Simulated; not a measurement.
# Pd(111) + 1 layer Ru(0001) / 4.0 Å vacuum / Pd(111) under bias, part 2 of 2

Wanted: I(V), the biased transmission and the potential profile of Pd(111) + 1 layer Ru(0001) / 4.0 Å vacuum / Pd(111).

unnamed code; plane-wave DFT, PBE, PAW files; density and current solved under bias between two reservoirs (Landauer), atoms on ideal sites; PAW set soft_1 (the session's first sound run).

So far. Step 2 (Under bias): The biased cycles converged, and the potential of a lead differs from one period to the next by at most 37 meV, within some hundredths of an eV as wanted.

**3. Differences of the sweep**

This step: plane-wave DFT, PBE, PAW files; density and current solved under bias between two reservoirs (Landauer), differences of the sweep; PAW set soft_1.

Table of dI/dV by differences by bias:

| bias (V) | dI/dV by differences (G0 a cell) |
| --- | --- |
| -0.750 | 0.202 |
| -0.250 | 0.221 |
| 0.250 | 0.239 |
| 0.750 | 0.269 |

Rectification, by row:

| \|V\| (V) | I(+V) / \|I(-V)\| |
| --- | --- |
| 0.5 | 1.079 |
| 1 | 1.201 |

**4. The same junction, with changed settings**

The run is repeated with changed settings as a check of sensitivity.

This step: plane-wave DFT, PBE, PAW files; density and current solved under bias between two reservoirs (Landauer), atoms on ideal sites; changed: output.current_voltage.fermi_cutoff = 24, output.current_voltage.kmesh = [27, 27]; PAW set soft_1.

Contents of input.yaml:

```yaml
crystal:
  lattice:
    - [2.7505039575, 0.0, 0.0]
    - [-1.3752519787, 2.3820063004, 0.0]
    - [0.0, 0.0, 65.074390984]
  atoms:
    - { symbol: Pd, position: [0.0, 0.0, 0.1075691973] }
    - { symbol: Pd, position: [0.3333333333, 0.6666666667, 0.1420801169] }
    - { symbol: Pd, position: [0.6666666667, 0.3333333333, 0.1765910365] }
    - { symbol: Pd, position: [0.0, 0.0, 0.2111019561] }
    - { symbol: Pd, position: [0.3333333333, 0.6666666667, 0.2456128758] }
    - { symbol: Pd, position: [0.6666666667, 0.3333333333, 0.2801237954] }
    - { symbol: Pd, position: [0.0, 0.0, 0.314634715] }
    - { symbol: Pd, position: [0.3333333333, 0.6666666667, 0.3491456347] }
    - { symbol: Pd, position: [0.6666666667, 0.3333333333, 0.3836565543] }
    - { symbol: Pd, position: [0.0, 0.0, 0.4181674739] }
    - { symbol: Pd, position: [0.3333333333, 0.6666666667, 0.4526783935] }
    - { symbol: Ru, position: [0.6666666667, 0.3333333333, 0.4858534937] }
    - { symbol: Pd, position: [0.3333333333, 0.6666666667, 0.5473216065] }
    - { symbol: Pd, position: [0.6666666667, 0.3333333333, 0.5818325261] }
    - { symbol: Pd, position: [0.0, 0.0, 0.6163434457] }
    - { symbol: Pd, position: [0.3333333333, 0.6666666667, 0.6508543653] }
    - { symbol: Pd, position: [0.6666666667, 0.3333333333, 0.685365285] }
    - { symbol: Pd, position: [0.0, 0.0, 0.7198762046] }
    - { symbol: Pd, position: [0.3333333333, 0.6666666667, 0.7543871242] }
    - { symbol: Pd, position: [0.6666666667, 0.3333333333, 0.7888980439] }
    - { symbol: Pd, position: [0.0, 0.0, 0.8234089635] }
    - { symbol: Pd, position: [0.3333333333, 0.6666666667, 0.8579198831] }
    - { symbol: Pd, position: [0.6666666667, 0.3333333333, 0.8924308027] }
kpoints:
  mp_grid: { grid: [8, 8, 1] }
hamiltonian:
  xc: pbe
  pseudopotentials: { kind: paw, paw: { folder: soft_1 } }
scf:
  occupations: { method: fermi_dirac, width: 0.1 }
  max_iter: 80
output:
  current_voltage:
    leads: [[4, 5], [16, 17]]
    bias: [0.5, -0.5, 1.0, -1.0]
    kmesh: [27, 27]
    de: 0.036
    electrode_ends: [11, 12]
    fermi_cutoff: 24
  write_potential: true
  write_density: true
  volumetric_format: npy
```

Command:

```
$ dft run input.yaml --threads 4 --pin off --max-ram 15360MiB --backend cpu --events-out ev --progress --plain --runs-dir out
```

Numbers of over 12 decimals in the logs are rounded to 6 here.

The log of the run:

```text
[...]
Crystal: 23 atoms, lattice volume = 426.349 Å³
Basis set: ecut = 420 eV, 8359 PW (Γ)
Bands: 248, of which v1, the nominal top of the filled ones, is band 206 counted from 1 (205 counted from 0)
Symmetry: 6 space group operations
[...]
k-points: 10 of 64 (time reversal used)
[...]
SCF iter   1: F=—  HF=-159306.812716 eV  |F-HF|=—  |Δ(HF+E_count)|=         —  Δρ=1.60e-1  dr2=1.01e3  ethr=3.10e-3  ⟨swp⟩=5.7  Hψ=8802  notcnv=0  defer=96
[...]
SCF iter  18: F=-159280.065985 eV  HF=-159280.065985 eV  |F-HF|=1.20e-8  |Δ(HF+E_count)|=   2.14e-8  Δρ=1.67e-6  dr2=1.38e-8  ethr=2.43e-11  ⟨swp⟩=12.6  Hψ=10160  notcnv=0
SCF 1 converged in 18 iterations: F = -159280.065985 eV  dr2 = 1.38e-8
[...]
bias +0 V, iteration  1: dr2 1.93e-1 eV, mean Fermi level 14.6712 eV
bias +0 V, iteration  2: dr2 4.25e-3 eV, mean Fermi level 14.6684 eV
bias +0 V, iteration  3: dr2 2.70e-3 eV, mean Fermi level 14.6738 eV
bias +0 V, iteration  4: dr2 3.01e-4 eV, mean Fermi level 14.6716 eV
bias +0 V, iteration  5: dr2 3.34e-5 eV, mean Fermi level 14.6719 eV
bias +0 V, iteration  6: dr2 6.94e-6 eV, mean Fermi level 14.6721 eV
bias +0 V, iteration  7: dr2 1.31e-6 eV, mean Fermi level 14.6721 eV
bias +0 V, iteration  8: dr2 1.91e-7 eV, mean Fermi level 14.6720 eV
bias +0 V, iteration  9: dr2 1.76e-8 eV, mean Fermi level 14.6720 eV
bias +0.5 V, iteration  1: dr2 2.30e3 eV, mean Fermi level 14.7047 eV
bias +0.5 V, iteration  2: dr2 4.14e2 eV, mean Fermi level 14.6636 eV
bias +0.5 V, iteration  3: dr2 3.03e1 eV, mean Fermi level 14.6672 eV
bias +0.5 V, iteration  4: dr2 6.34e-1 eV, mean Fermi level 14.6652 eV
bias +0.5 V, iteration  5: dr2 6.41e-3 eV, mean Fermi level 14.6639 eV
bias +0.5 V, iteration  6: dr2 9.31e-3 eV, mean Fermi level 14.6643 eV
bias +0.5 V, iteration  7: dr2 4.05e-3 eV, mean Fermi level 14.6646 eV
bias +0.5 V, iteration  8: dr2 7.31e-4 eV, mean Fermi level 14.6645 eV
bias +0.5 V, iteration  9: dr2 1.48e-5 eV, mean Fermi level 14.6645 eV
bias +0.5 V, iteration 10: dr2 3.59e-5 eV, mean Fermi level 14.6644 eV
bias +0.5 V, iteration 11: dr2 2.75e-6 eV, mean Fermi level 14.6644 eV
bias +0.5 V, iteration 12: dr2 5.14e-7 eV, mean Fermi level 14.6644 eV
bias +0.5 V, iteration 13: dr2 7.48e-8 eV, mean Fermi level 14.6644 eV
bias -0.5 V, iteration  1: dr2 9.98e-1 eV, mean Fermi level 14.6798 eV
bias -0.5 V, iteration  2: dr2 1.02e-1 eV, mean Fermi level 14.6793 eV
bias -0.5 V, iteration  3: dr2 7.36e-3 eV, mean Fermi level 14.6784 eV
bias -0.5 V, iteration  4: dr2 1.24e-3 eV, mean Fermi level 14.6787 eV
bias -0.5 V, iteration  5: dr2 6.89e-4 eV, mean Fermi level 14.6802 eV
bias -0.5 V, iteration  6: dr2 5.62e-5 eV, mean Fermi level 14.6794 eV
bias -0.5 V, iteration  7: dr2 6.29e-5 eV, mean Fermi level 14.6792 eV
bias -0.5 V, iteration  8: dr2 3.47e-6 eV, mean Fermi level 14.6792 eV
bias -0.5 V, iteration  9: dr2 7.60e-7 eV, mean Fermi level 14.6792 eV
bias -0.5 V, iteration 10: dr2 2.86e-7 eV, mean Fermi level 14.6792 eV
bias -0.5 V, iteration 11: dr2 3.04e-8 eV, mean Fermi level 14.6792 eV
bias +1 V, iteration  1: dr2 3.39e0 eV, mean Fermi level 14.6661 eV
bias +1 V, iteration  2: dr2 5.25e1 eV, mean Fermi level 14.6490 eV
bias +1 V, iteration  3: dr2 1.46e0 eV, mean Fermi level 14.6599 eV
bias +1 V, iteration  4: dr2 4.50e-1 eV, mean Fermi level 14.6594 eV
bias +1 V, iteration  5: dr2 8.04e-2 eV, mean Fermi level 14.6602 eV
bias +1 V, iteration  6: dr2 1.68e-2 eV, mean Fermi level 14.6604 eV
bias +1 V, iteration  7: dr2 6.78e-3 eV, mean Fermi level 14.6609 eV
[...]
bias -1 V, iteration 11: dr2 4.74e-4 eV, mean Fermi level 14.6838 eV
bias -1 V, iteration 12: dr2 4.56e-4 eV, mean Fermi level 14.6837 eV
bias -1 V, iteration 13: dr2 3.25e-5 eV, mean Fermi level 14.6837 eV
bias -1 V, iteration 14: dr2 1.44e-5 eV, mean Fermi level 14.6837 eV
bias -1 V, iteration 15: dr2 7.94e-6 eV, mean Fermi level 14.6837 eV
bias -1 V, iteration 16: dr2 7.34e-6 eV, mean Fermi level 14.6837 eV
bias -1 V, iteration 17: dr2 1.92e-6 eV, mean Fermi level 14.6837 eV
bias -1 V, iteration 18: dr2 1.79e-6 eV, mean Fermi level 14.6837 eV
bias -1 V, iteration 19: dr2 2.25e-7 eV, mean Fermi level 14.6837 eV
bias -1 V, iteration 20: dr2 1.15e-7 eV, mean Fermi level 14.6837 eV
bias -1 V, iteration 21: dr2 2.22e-7 eV, mean Fermi level 14.6837 eV
bias -1 V, iteration 22: dr2 3.22e-8 eV, mean Fermi level 14.6837 eV
transmission: 278 of 2775 steps passed
transmission: 555 of 2775 steps passed
[...]
transmission: 2850 of 2850 steps passed
[...]
SCF converged after 18 iterations
Free energy (F): -159280.065985 eV
[...]
Internal energy: -159278.648166 eV  (E = F + TS)
E sigma→0 (E₀):  -159279.357075 eV
Entropy (-TS):   -1.417819 eV (-61.644 meV/atom)
Fermi energy:    14.667651 eV
[...]
--- Band table (eV; the first three rows and the last of 10) ---
  k-point 0: bands = [... 202 lower, 13.7906, 13.7906, 13.8823, 13.9220, 13.9220, 14.0354, 14.0354, 14.1631, ... 38 higher]
  k-point 1: bands = [... 202 lower, 13.6434, 13.7085, 13.7358, 13.8105, 13.8463, 13.9031, 13.9440, 14.0644, ... 38 higher]
  k-point 2: bands = [... 202 lower, 13.8722, 13.9106, 13.9421, 13.9960, 14.0866, 14.1607, 14.2045, 14.3253, ... 38 higher]
  k-point 9: bands = [... 202 lower, 14.6059, 14.6072, 14.6200, 14.6255, 14.9799, 19.4802, 19.4878, 19.5200, ... 38 higher]
--- Current–voltage curve ---
[...]
electrodes : end at 31.62 and 35.62 Å
  density    : 286 bands, filled at a thermal energy of 1.000e-1 eV; current at 300 K
[...]
+0      0.0000e0                   -             0.0000e0        0.0000e0     +0.000            0.00e0           30.5   9
      +0.5     9.1002e-6                   -            9.1115e-6       9.7008e-9     +0.456           6.89e-3           29.1   13
      -0.5    -8.6558e-6                   -           -8.6443e-6       7.4785e-8     -0.448          -7.09e-3           33.3   11
        +1     1.9544e-5                   -            1.9536e-5       1.2738e-7     +0.909           1.15e-2           27.2   21
        -1    -1.6262e-5                   -           -1.6251e-5       5.2235e-9     -0.898          -1.24e-2           37.2   22
  At 0 V the conductance is 1.8122e-5 S, 2.7660e14 S/m².
```

Elapsed: 30 min, on 4 threads of Arm Neoverse V1, shared host; peak memory 3 GiB.

Numbers from this step:

```yaml
conductance_at_0_v: 2.77e14 S/m²
conductance_at_0_v_per_cell: 0.2339 G₀
current_at_0p5_v: 9.10e-6 A
current_at_minus_0p5_v: -8.66e-6 A
current_at_1_v: 1.95e-5 A
current_at_minus_1_v: -1.63e-5 A
i_v_at_the_lowest_positive_bias_per_cell: 0.2349 G₀
```

Cell area 6.552 Å². Current through one cell, I against bias:

| bias (V) | current through one cell, I (μA) |
| --- | --- |
| -1.000 | -16.3 |
| -0.500 | -8.66 |
| 0.000 | 0 |
| 0.500 | 9.10 |
| 1.000 | 19.5 |

Curves for up to five of the biases; the window between the two Fermi levels is ±V/2. Table of transmission per spin, zone mean by energy, zero at the mean Fermi level; read off at these points:

| energy (eV) | 0 V | 0.5 V | -0.5 V | 1 V | -1 V |
| --- | --- | --- | --- | --- | --- |
| -1.152 | - | - | - | 0.321 | 0.288 |
| -1.044 | - | - | - | 0.300 | 0.317 |
| -0.972 | - | - | - | 0.310 | 0.337 |
| -0.864 | - | 0.265 | 0.344 | 0.293 | 0.305 |
| -0.792 | - | 0.294 | 0.350 | 0.254 | 0.291 |
| -0.684 | - | 0.320 | 0.351 | 0.283 | 0.329 |
| -0.612 | 0.377 | 0.337 | 0.357 | 0.305 | 0.299 |
| -0.504 | 0.363 | 0.334 | 0.366 | 0.301 | 0.250 |
| -0.432 | 0.386 | 0.368 | 0.336 | 0.276 | 0.254 |
| -0.324 | 0.352 | 0.327 | 0.303 | 0.262 | 0.281 |
| -0.216 | 0.340 | 0.291 | 0.290 | 0.259 | 0.231 |
| -0.144 | 0.301 | 0.262 | 0.287 | 0.263 | 0.220 |
| -0.036 | 0.231 | 0.240 | 0.247 | 0.259 | 0.185 |
| 0.000 | 0.236 | 0.222 | 0.216 | 0.264 | 0.170 |
| 0.036 | 0.228 | 0.215 | 0.206 | 0.265 | 0.175 |
| 0.144 | 0.203 | 0.200 | 0.154 | 0.262 | 0.168 |
| 0.216 | 0.168 | 0.207 | 0.134 | 0.229 | 0.201 |
| 0.324 | 0.154 | 0.205 | 0.149 | 0.225 | 0.183 |
| 0.432 | 0.142 | 0.156 | 0.173 | 0.208 | 0.186 |
| 0.504 | 0.152 | 0.163 | 0.168 | 0.231 | 0.189 |
| 0.612 | 0.189 | 0.138 | 0.193 | 0.177 | 0.191 |
| 0.684 | - | 0.138 | 0.200 | 0.194 | 0.188 |
| 0.792 | - | 0.193 | 0.203 | 0.145 | 0.193 |
| 0.864 | - | 0.198 | 0.198 | 0.146 | 0.196 |
| 0.972 | - | - | - | 0.182 | 0.210 |
| 1.044 | - | - | - | 0.202 | 0.215 |
| 1.152 | - | - | - | 0.195 | 0.221 |

Open channels of the leads at 0 V, zone mean against energy, zero at the Fermi level:

| energy (eV) | channels left | channels right |
| --- | --- | --- |
| -0.648 | 1.80 | 1.80 |
| -0.576 | 1.76 | 1.78 |
| -0.540 | 1.79 | 1.79 |
| -0.468 | 1.86 | 1.88 |
| -0.396 | 1.95 | 1.95 |
| -0.324 | 1.92 | 1.88 |
| -0.288 | 2.00 | 1.95 |
| -0.216 | 1.91 | 1.93 |
| -0.144 | 1.94 | 1.93 |
| -0.108 | 1.81 | 1.79 |
| -0.036 | 1.43 | 1.38 |
| 0.000 | 1.28 | 1.23 |
| 0.036 | 1.19 | 1.15 |
| 0.108 | 0.973 | 0.989 |
| 0.144 | 0.915 | 0.915 |
| 0.216 | 0.709 | 0.709 |
| 0.288 | 0.495 | 0.495 |
| 0.324 | 0.495 | 0.495 |
| 0.396 | 0.512 | 0.512 |
| 0.468 | 0.520 | 0.520 |
| 0.540 | 0.553 | 0.553 |
| 0.576 | 0.553 | 0.553 |
| 0.648 | 0.569 | 0.569 |

The Hartree potential energy less that at 0 V, planar mean by z:

| z (Å) | 0.5 V (eV) | -0.5 V (eV) | 1 V (eV) | -1 V (eV) |
| --- | --- | --- | --- | --- |
| 0 | -0.00977 | 0.00597 | -0.0114 | 0.0121 |
| 5 | 0.215 | -0.215 | 0.436 | -0.433 |
| 10 | 0.240 | -0.240 | 0.485 | -0.483 |
| 15 | 0.228 | -0.228 | 0.460 | -0.459 |
| 20 | 0.223 | -0.222 | 0.447 | -0.450 |
| 25 | 0.234 | -0.224 | 0.460 | -0.457 |
| 30 | 0.206 | -0.185 | 0.402 | -0.322 |
| 35 | -0.208 | 0.197 | -0.416 | 0.369 |
| 40 | -0.240 | 0.236 | -0.485 | 0.481 |
| 45 | -0.238 | 0.235 | -0.477 | 0.467 |
| 50 | -0.243 | 0.242 | -0.480 | 0.478 |
| 55 | -0.255 | 0.255 | -0.505 | 0.508 |
| 60 | -0.234 | 0.233 | -0.462 | 0.465 |

With the changed settings the conductance at 0 V moves by 0.84 % from the earlier run's 2.7e14 S/m².

**5. What came out**

```
conductance at 0 V        : 2.7e14 S/m²
current density at -1 V   : -2.50e14 A/m²
current density at -0.5 V : -1.31e14 A/m²
current density at 0.5 V  : 1.41e14 A/m²
current density at 1 V    : 3.00e14 A/m²
voltage drop at 1 V       : 0.909 V
```

**Reading.** The junction passes 3.0e14 A/m² at 1 V and has a conductance of 2.7e14 S/m² at 0 V. With 0.23 G0 per surface cell the junction lies between tunnelling and contact. 90.9 % of the bias falls between the cuts in the two leads at 1 V, the rest at the reservoirs. From 0.5 to 1 V in size, I/V changes by a factor of 1.1 on the positive branch (near linear) and 0.96 on the negative one (near linear). At ±1 V the current is 1.2 times larger when the lower lead has the higher Fermi level, and the half mesh gives the same sense (1.2). On every other k-point the current differs by up to 5.6 % (at -0.5 V), a sign, though no proof, that the mesh serves. Ru(0001) is stretched by 1.7 % in plane to fit Pd(111).

[Logs are printed without paths, hosts, clocks, repeated set-up lines and the standing remarks that a program may print on its own settings, such as how far it seeks lower states.]

[Hosts, paths, dates, database ids (printed as entryN), source tags and the programs' standing remarks are cut or masked in the printed files.]
